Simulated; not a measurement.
# Ti-Zn stack of (111) layers: lattice stability ahead of a resistivity run, part 2 of 3

The plan: relax Ti-Zn stack of (111) layers, check its phonons, and, if the lattice is stable, compute its Eliashberg function and ρ(T).

DFT LDA, scalar-relativistic, plane waves, PAW; PAW set soft_1.

So far. Step 3 (Relaxing tightly for phonons): Little changed from the start: no atom moved by 0.005 Å and no cell edge by 0.1 %.

## 4. Phonons: q 2×2×1, k 8×8×1

Couplings are defined for a stable lattice alone, so phonons come first.

File input.yaml:

```yaml
crystal:
  lattice:
    - [2.5673180799, 0.0, 0.0]
    - [-1.28365904, 2.2233626767, 0.0]
    - [0.0, 0.0, 28.3331198725]
  atoms:
    - { symbol: Ti, position: [0.0, 0.0, 0.1919875888] }
    - { symbol: Zn, position: [0.3333333333, 0.6666666667, 0.2762474683] }
  periodic: [true, true, false]
kpoints:
  mp_grid: { grid: [8, 8, 1] }
hamiltonian:
  xc: lda
  pseudopotentials: { kind: paw, paw: { folder: soft_1 }, xc_functional: pbe }
scf:
  occupations: { method: methfessel_paxton, width: 0.2 }
output:
  eigenvalues: true
phonons:
  method: dfpt
  qmesh: [2, 2, 1]
  temperatures: { t_max: 1000, t_step: 50 }
  qpath:
    path:
      - [0.0, 0.0, 0.0]
      - [0.5, 0.0, 0.0]
      - [0.33333333, 0.33333333, 0.0]
      - [0.0, 0.0, 0.0]
    npoints: 10
```

Command:

```sh
$ dft run input.yaml --threads 4 --pin off --max-ram 12288MiB --backend cpu --events-out ev --progress --plain --runs-dir out
```

Numbers of over 12 decimals in the logs are rounded to 6 here.

The program printed:

```text
[...]
Crystal: 2 atoms, lattice volume = 161.728 Å³
Basis set: ecut = 420 eV, 3233 PW (Γ), exchange–correlation on 36×36×384 points (8 copies of the dense FFT grid, shifted against one another)
Bands: 16, of which v1, the nominal top of the filled ones, is band 12 counted from 1 (11 counted from 0)
Symmetry: 6 space group operations
k-points: 10 of 64 (time reversal used)
[...]
SCF iter   1: F=—  HF=-5698.031176 eV  |F-HF|=—  |Δ(HF+E_count)|=         —  Δρ=6.41e-2  dr2=4.32e1  ethr=3.10e-3  ⟨swp⟩=13.0  Hψ=1614  notcnv=0
[...]
SCF iter  17: F=-5695.201084 eV  HF=-5695.201084 eV  |F-HF|=2.46e-10  |Δ(HF+E_count)|=   2.24e-9  S|Δr|=    0.00e0  Δρ=3.61e-8  dr2=5.32e-12  ethr=1.00e-12  ⟨swp⟩=12.5  Hψ=1378  notcnv=0
SCF 1 converged in 17 iterations: F = -5695.201084 eV  dr2 = 5.32e-12
[...]
phonons: the bands overlap, so this run is a metal and interpolates without the dipole-dipole term. If the crystal is really an insulator or semiconductor, its LO-TO splitting is missing
NSCF: frozen V_eff on 10 k-points
[...]
DFPT response loops at q = (0, 0, 0) (fractional): preconditioner auto → none (partly filled bands, converged f_vac=0.754); β = 0.50; Broyden in place of MSR1
[...]
SCF converged after 17 iterations
Stability not checked: this state was not tested for a lower state beside it, because cold or Methfessel-Paxton smearing, or corrected tetrahedra, fill the levels in a way that the test cannot read (fill_not_monotonic; see scf.lower_state_search)
Free energy (F): -5695.201084 eV
[...]
Internal energy: -5695.203412 eV  (E = F + TS)
E sigma→0 (E₀):  -5695.201666 eV
Entropy (-TS):   0.002328 eV (1.164 meV/atom)
Fermi energy:    -5.209116 eV
[...]
--- Band table (eV; the first three rows and the last of 10) ---
  k-point 0: bands = [... 8 lower, -11.9514, -11.9514, -9.0372, -6.3376, -5.3467, -3.9991, -3.9991, -1.4201]
  k-point 1: bands = [... 8 lower, -12.0490, -11.9741, -8.4274, -5.9187, -5.2358, -4.4289, -3.5206, -1.7230]
  k-point 2: bands = [... 8 lower, -12.0277, -11.4334, -7.2009, -5.5369, -5.1190, -4.2783, -2.2458, -1.8692]
  k-point 9: bands = [... 8 lower, -12.1488, -6.2073, -5.9815, -4.7859, -4.4327, -3.9611, -2.1056, -1.5197]
--- Phonons (Γ-DFPT): 4 representative perturbations + reference (Σ response iterations 17) ---
  ASR residual: 2.626e-5 → 0.000e0 eV/Å²; symmetrization residual: 3.663e-6 eV/Å²
  ASR residual per site (eV/Å²): 2.63e-5 4.17e-6
  Γ frequencies (cm⁻¹): 0.00 0.00 0.00 93.07 93.07 168.60
--- Phonons (arbitrary-q DFPT): 2 irreducible q on the 2×2×1 mesh ---
  q = [0.0000, 0.0000, 0.0000] (star 1, of the zone-centre solve; hermiticity 2.54e-6, symmetrization 2.01e-11): -0.00 0.00 0.00 93.07 93.07 168.60
  q = [0.0000, -0.5000, 0.0000] (star 3, 6 solved perturbations on 21 of 64 k-point pairs; hermiticity 1.45e-6, symmetrization 3.17e-9): -135.06 39.68 126.44 127.09 197.61 219.27
  sum rule: each row above includes the acoustic sum rule's correction from the zone centre's row sums; it moved no ω² by more than (0.39 cm⁻¹)²
  mesh force constants: q→R imaginary residual 1.95e-17; ASR residual 2.626e-5 → 0.000e0 eV/Å²; symmetrization residual 3.553e-15 eV/Å²
  interpolated dispersion: 31 rows × 6 modes
  density of states and harmonic sums: on the 28×28×1 q-mesh, interpolated from the force constants of a 2×2×1 supercell (no non-analytic term)
  largest difference from the sums on the solved wave vectors: F 7.12e-2 eV, S 1.14e-4 and C_V 4.29e-5 eV/K
  zero-point energy: 0.041370 eV/cell   skipped modes (ω ≤ 0): 82, of them read as no rigid motion or as one in doubt: 79 (9.987e-1 modes/cell left out, lowest -145.61 cm⁻¹)   left out of the sums: 1.67e-1 of the cell's modes: C_V's classical limit lies that fraction below 3 k_B per atom; for a crystal, a wire or a layer, F and S can be off by more, and a phonons.interpolated_qmesh denser along its periods is the remedy for the sampling
```

It took 19 s on 4 threads of Arm Neoverse V1, shared host; peak memory 0.6 GiB.

In the SCF lines HF is the Harris–Foulkes energy and dr2 the Hartree energy of the density residual, in eV; the loop may stop once dr2 is under the threshold and the program's other checks hold. Hψ counts applications of the Hamiltonian.

This step gave:

```yaml
share_of_imaginary_modes_in_the_plain_interpolation_between_solved_wavevectors: 0.1663
highest_frequency_solved_or_plainly_interpolated: 219.3 cm⁻¹
```

Solved on the 2×2×1 mesh alone; all other wavevectors are interpolated. The phonon branches at the labelled points (cm⁻¹):

| point | branch 1 | branch 2 | branch 3 | branch 4 | branch 5 | branch 6 |
| --- | --- | --- | --- | --- | --- | --- |
| Γ | 0 | 0 | 0 | 93 | 93 | 169 |
| halfway | -86 | 54 | 92 | 137 | 153 | 168 |
| M | -135 | 40 | 126 | 127 | 198 | 219 |
| halfway | -140 | 80 | 125 | 150 | 188 | 213 |
| K | -146 | 103 | 140 | 157 | 194 | 196 |
| halfway | -99 | 62 | 115 | 132 | 157 | 178 |
| Γ | 0 | 0 | 0 | 93 | 93 | 169 |

The phonon branches as a text plot (rows in cm⁻¹):

```
    212 |               **************       **
    196 |             *************   *******  *****
    181 |           ****           *****   *******  **
    166 |*****    ****               ***   ****   **  ***  ******
    151 |     ******              ***   ***    ***  *******
    136 |       **********    ****   ********     *********
    120 |     **      ***************        *********   **
    105 |   **      **                *******         ***  *****
     90 |***      **                **       *****           ****
     75 |       **                **              **     **
     60 |     ******            **                  *****  **
     44 |   ****    ************                         ****
     29 | **                                                 ***
     14 |
     -1 |*                                                      *
    -16 | **
    -32 |   **                                               ***
    -47 |     **                                           **
    -62 |                                                **
    -77 |       **                                    ***
    -93 |         **                                **
   -108 |           **
   -123 |             ****                     *****
   -138 |                 *********************
         Γ                   M           K                      Γ
```

Lowest modes at the softest wavevector of the mesh. Modes at q = (0.500, 0.000, 0.000), with each element's share of the kinetic energy (negative means imaginary):

```csv
mode,frequency (cm⁻¹),Ti %,Zn %
1,-135.1,95,5
2,39.7,82,18
3,126.4,8,92
4,127.1,20,80
5,197.6,92,8
6,219.3,3,97
```

Displacements in mode 1 (-135.1 cm⁻¹), the largest set to 1, in the home cell:
```
Ti1 -0.10 -0.06  1.00
Zn2  0.13  0.07  0.15
```

Displacements in mode 6 (219.3 cm⁻¹), the largest set to 1, in the home cell:
```
Ti1  0.07  0.04 -0.23
Zn2  1.00  0.58  0.02
```

Among the solved wavevectors the lowest mode, translations apart, is -135 cm⁻¹, imaginary.

## 5. Lattice stability: q 3×3×1, k 9×9×1

An imaginary mode on so few k-points may come from the sampling, so the phonons are repeated with another q and k mesh.

Edit input.yaml of step 4 so:

```diff
@@ -10,3 +10,3 @@
 kpoints:
-  mp_grid: { grid: [8, 8, 1] }
+  mp_grid: { grid: [9, 9, 1] }
 hamiltonian:
@@ -20,3 +20,3 @@
   method: dfpt
-  qmesh: [2, 2, 1]
+  qmesh: [3, 3, 1]
   temperatures: { t_max: 1000, t_step: 50 }
```

The program printed:

```text
[...]
Crystal: 2 atoms, lattice volume = 161.728 Å³
Basis set: ecut = 420 eV, 3233 PW (Γ), exchange–correlation on 36×36×384 points (8 copies of the dense FFT grid, shifted against one another)
Bands: 16, of which v1, the nominal top of the filled ones, is band 12 counted from 1 (11 counted from 0)
Symmetry: 6 space group operations
k-points: 12 of 81 (time reversal used)
[...]
SCF iter   1: F=—  HF=-5698.032840 eV  |F-HF|=—  |Δ(HF+E_count)|=         —  Δρ=6.15e-2  dr2=3.97e1  ethr=3.10e-3  ⟨swp⟩=13.2  Hψ=1962  notcnv=0
[...]
SCF iter  16: F=-5695.170463 eV  HF=-5695.170463 eV  |F-HF|=3.18e-11  |Δ(HF+E_count)|=  3.93e-10  S|Δr|=    0.00e0  Δρ=1.25e-8  dr2=3.30e-13  ethr=1.00e-12  ⟨swp⟩=12.1  Hψ=1634  notcnv=0
SCF 1 converged in 16 iterations: F = -5695.170463 eV  dr2 = 3.30e-13
[...]
WARN: eigensolver did not converge in 2 slots of this pass, the one above among them; of largest residual over every band (k=5): 1 band(s) unlocked (lowest unlocked band 15, counted from 0; max residual 8.61e-6 eV among the unlocked bands, 8.61e-6 eV over every band); of lowest unlocked band (k=5): band 15
[...]
SCF converged after 16 iterations
[...]
Free energy (F): -5695.170463 eV
[...]
Internal energy: -5695.164513 eV  (E = F + TS)
E sigma→0 (E₀):  -5695.168976 eV
Entropy (-TS):   -0.005951 eV (-2.975 meV/atom)
Fermi energy:    -5.256374 eV
[...]
--- Band table (eV; the first three rows and the last of 12) ---
  k-point 0: bands = [... 8 lower, -12.0320, -12.0320, -9.0876, -6.4038, -5.4181, -4.0393, -4.0393, -1.5073]
  k-point 1: bands = [... 8 lower, -12.1187, -12.0501, -8.6001, -6.0634, -5.3288, -4.3933, -3.6596, -1.7689]
  k-point 2: bands = [... 8 lower, -12.0956, -11.7801, -7.4637, -5.5971, -5.2278, -4.5700, -2.6192, -1.8797]
  k-point 11: bands = [... 8 lower, -12.2333, -5.8141, -5.5116, -4.9588, -4.9475, -3.9191, -1.7216, -1.2856]
[...]
ASR residual: 1.594e-5 → 0.000e0 eV/Å²; symmetrization residual: 5.621e-6 eV/Å²
  ASR residual per site (eV/Å²): 1.59e-5 1.42e-5
  Γ frequencies (cm⁻¹): 0.00 0.00 0.00 91.80 91.80 173.35
--- Phonons (arbitrary-q DFPT): 3 irreducible q on the 3×3×1 mesh ---
[...]
q = [0.3333, 0.3333, 0.0000] (star 2, 4 solved perturbations in 128 linear systems a pass and spin channel, the states on 45 of 81 k-point pairs; hermiticity 1.32e-6, symmetrization 1.91e-7): -146.61 -145.79 -126.87 116.64 177.38 181.13
[...]
interpolated dispersion: 31 rows × 6 modes
[...]
```

Elapsed: 43 s, on 4 threads; peak memory 0.71 GiB; 2.7 min of CPU time.

This step gave:

```yaml
share_of_imaginary_modes_in_the_plain_interpolation_between_solved_wavevectors: 0.2268
highest_frequency_solved_or_plainly_interpolated: 222.1 cm⁻¹
```

Solved on the 3×3×1 mesh alone; all other wavevectors are interpolated. Phonon branches along the path, in cm⁻¹:

```csv
point,branch 1,branch 2,branch 3,branch 4,branch 5,branch 6
Γ,0,0,0,92,92,173
halfway,-40,94,108,147,166,210
M,-123,-62,102,134,207,218
halfway,-135,-120,83,146,152,203
K,-147,-146,-127,117,177,181
halfway,-64,98,112,138,175,204
Γ,0,0,0,92,92,173
```

The phonon branches as a text plot (rows in cm⁻¹):

```
    214 |         *****************
    199 |             ******  **   ***       ************
    184 |       **  **          **    *******     **     **
    168 |*******  **              *  ****  **  ***  *****  ******
    153 |     ******               **        **          **
    137 |     ****  *************** *          **************
    122 |   **                       **********            **
    107 | **********************                  *********  ***
     91 |***    ******          ***            ***  *****       *
     76 |   ****      **           *              **     ****
     60 |   **                      *                      **
     45 | **            **                   **              ***
     30 | **                                                 ***
     14 |   ****                                         ****
     -1 |*      **                                              *
    -17 | **                                                 ***
    -32 |                                             ***
    -47 |         **      **         *
    -63 |           **      ***                ***  **
    -78 |                      *
    -94 |             **        **    **   **     **
   -109 |               **        *
   -124 |                 **********    ***  *****
   -140 |                          ************
         Γ                   M           K                      Γ
```

Lowest modes at the softest wavevector of the mesh. The modes at q = (0.333, 0.333, 0.000) (shares of kinetic energy by element, %) (negative means imaginary):

```csv
mode,frequency (cm⁻¹),Ti %,Zn %
1,-146.6,93,7
2,-145.8,100,0
3,-126.9,95,5
4,116.6,5,95
5,177.4,7,93
6,181.1,0,100
```

Displacements in mode 1 (-146.6 cm⁻¹), the largest set to 1, in the home cell (x, y, z of the real part, then of the imaginary part):
```
Ti1 0.00 0.00 1.00 0.00 0.00 0.00
Zn2 0.00 0.17 0.00 0.17 0.00 0.00
```

Displacements in mode 2 (-145.8 cm⁻¹), the largest set to 1, in the home cell (x, y, z of the real part, then of the imaginary part):
```
Ti1  0.71 -0.71  0.00 -0.71 -0.71  0.00
Zn2 -0.04 -0.04  0.00  0.04 -0.04  0.00
```

The modes has structure finer than the step of the table below, so its rows give means over 10 cm⁻¹, whole bins alone (the curve runs from -157 to 239 cm⁻¹). Peaks (cm⁻¹: height): Ti -122.0: 0.0204, -109.6: 0.0182, -69.8: 0.0144, 106.8: 0.0119, 141.6: 0.0245, 166.5: 0.0111, 203.8: 0.0196; Zn 99.3: 0.0457, 136.7: 0.0432, 193.9: 0.0287.

Phonopy on the run's constants, 21x21x1 mesh, Gaussian sigma 2.8 cm⁻¹. The modes by wavenumber; means over each step; values in 1/cm⁻¹/cell:

| wavenumber (cm⁻¹) | Ti | Zn |
| --- | --- | --- |
| -150 | 0.00459 | 1.8e-4 |
| -140 | 0.0135 | 7.1e-4 |
| -130 | 0.0156 | 9.6e-4 |
| -120 | 0.0161 | 0.00113 |
| -110 | 0.0158 | 9.8e-4 |
| -100 | 0.00828 | 6.0e-4 |
| -90 | 0.00808 | 7.8e-4 |
| -80 | 0.00473 | 4.4e-4 |
| -70 | 0.0124 | 0.00118 |
| -60 | 0.00888 | 0.00112 |
| -50 | 0.00314 | 7.0e-4 |
| -40 | 0.00494 | 0.00144 |
| -30 | 0.00138 | 4.7e-4 |
| -20 | 0.00288 | 0.00125 |
| -10 | 0.00210 | 0.00163 |
| 0 | 6.9e-4 | 9.0e-4 |
| 10 | 0.00191 | 0.00208 |
| 20 | 0.00375 | 0.00381 |
| 30 | 0.00247 | 0.00109 |
| 40 | 0.00348 | 0.00148 |
| 50 | 0.00492 | 0.00220 |
| 60 | 0.00328 | 0.00335 |
| 70 | 0.00315 | 0.00514 |
| 80 | 0.00453 | 0.00831 |
| 90 | 0.00809 | 0.0234 |
| 100 | 0.0106 | 0.0417 |
| 110 | 0.00873 | 0.0209 |
| 120 | 0.00441 | 0.00728 |
| 130 | 0.00705 | 0.0143 |
| 140 | 0.0220 | 0.0334 |
| 150 | 0.0108 | 0.0146 |
| 160 | 0.00661 | 0.0152 |
| 170 | 0.00902 | 0.0137 |
| 180 | 0.00810 | 0.0124 |
| 190 | 0.0105 | 0.0206 |
| 200 | 0.0151 | 0.0239 |
| 210 | 0.0164 | 0.0124 |
| 220 | 0.0114 | 0.00388 |
| 230 | 5.4e-4 | 8.9e-5 |

No LO-TO term; unit eigenvectors of the mass-weighted matrix. The modes at Γ (shares of kinetic energy by element, %):

```csv
mode,frequency (cm⁻¹),symmetry,Ti %,Zn %
1,0.0,unnamed,42,58
2,0.0,unnamed,42,58
3,0.0,unnamed,42,58
4,91.8,E,58,42
5,91.8,E,58,42
6,173.3,A1,58,42
```

Displacements in mode 5 (91.8 cm⁻¹), the largest set to 1:
```
Ti1  1.00 -0.26  0.00
Zn2 -0.73  0.19  0.00
```

Displacements in mode 6 (173.3 cm⁻¹), the largest set to 1:
```
Ti1  0.00  0.00  1.00
Zn2  0.00  0.00 -0.73
```

Among the solved wavevectors the lowest mode, translations apart, is -147 cm⁻¹, imaginary.

[end of part 2 of 3]

[Logs are printed without paths, hosts, clocks, repeated set-up lines and the standing remarks that a program may print on its own settings, such as how far it seeks lower states.]

[Hosts, paths, dates, database ids (printed as entryN), source tags and the programs' standing remarks are cut or masked in the printed files.]
